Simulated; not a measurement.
## 1T-VF2 bilayer, AA: dipole of the cell against applied field, fitted and tested on a withheld row

System: 1T-VF2 bilayer, AA, 4 F and 2 V in the cell. Cell as run: a = 3.295, b = 3.295, c = 24.112 Å, angles 90.0, 90.0, 120.0°, 6 atoms. From the study “1T-VF2 bilayer (AA) in a perpendicular field”.

Method: plane-wave DFT, PBE+U-D3(BJ), built-in PAW; response to a field along the normal, atoms held. The program's warnings: stability check not made and xc potential rough in thin density. Semilocal functionals give gaps that are too small, and excitons are not included.

The table, with one value held back:

```csv
applied field (V/Å),dipole of the cell (e·Å)
-0.05,-0.01244
0,0.00000
0.05,0.01244
0.1,0.02488
0.2,0.04977
0.3,?
```

Q: Choose a law, fit it, and give the withheld dipole of the cell (applied field = 0.3 V/Å).

**Law.** In a weak field the induced dipole is proportional to the field, so the points should lie on a straight line whose intercept is the permanent dipole. In symbols, p = c0 + c1 F, with dipole of the cell in e·Å.

**Fit.** Least squares on 5 rows: the means are 0.06 for F and 0.01493 for the value; the sums about the means are Sxx = 0.037 and Sxy = 0.009207. So c1 = Sxy/Sxx = 0.248838 and c0 = 0.01493 − c1 × 0.06 = -2.7027e-7.

```csv
applied field (V/Å),computed,fit,computed − fit
-0.05,-0.01244,-0.012442,0.000002
0,0.00000,0.000000,0.000000
0.05,0.01244,0.012442,-0.000002
0.1,0.02488,0.024884,-0.000004
0.2,0.04977,0.049767,0.000003
```

The slope, 0.249 e Å²/V, is the response of the cell; times 14.40 eV Å it is a polarisability volume α of 3.58 Å³. Over the cell's area of 9.405 Å², 4πα/A = 4.79 Å, which in a slab model is d (1 − 1/ε).

**Prediction.** At applied field = 0.3 V/Å the law predicts 0.074651 e·Å. The computed value is 0.07468 e·Å, 0.000029 above the prediction (under 0.1 % of it). The row lies beyond the fitted rows, so this is an extrapolation. The miss is 12 times the rms residual of the fit, 0.000002.

Wall times in the study that this comes from, which may hold more runs than are used here (PBE+U-D3(BJ), spin-polarised, VF2, 6 atoms, k-mesh 18×18×1, cutoff 420 eV), all on 4 threads of Intel Xeon Platinum 8559C (Emerald Rapids), shared host:

| run | runs | wall time |
| --- | --- | --- |
| SCF, bands and DOS | 2 | 27 to 30 s each |
| SCF and bands | 4 | 18 to 20 s each |

[Logs are printed without paths, hosts, clocks, repeated set-up lines and the standing remarks that a program may print on its own settings, such as how far it seeks lower states.]

[Hosts, paths, dates, database ids (printed as entryN), source tags and the programs' standing remarks are cut or masked in the printed files.]

[Maps of the electrostatic potential energy from the program leave out the sawtooth potential of an applied field or a dipole correction, so their vacuum need not be flat; planar profiles and work functions include it.]
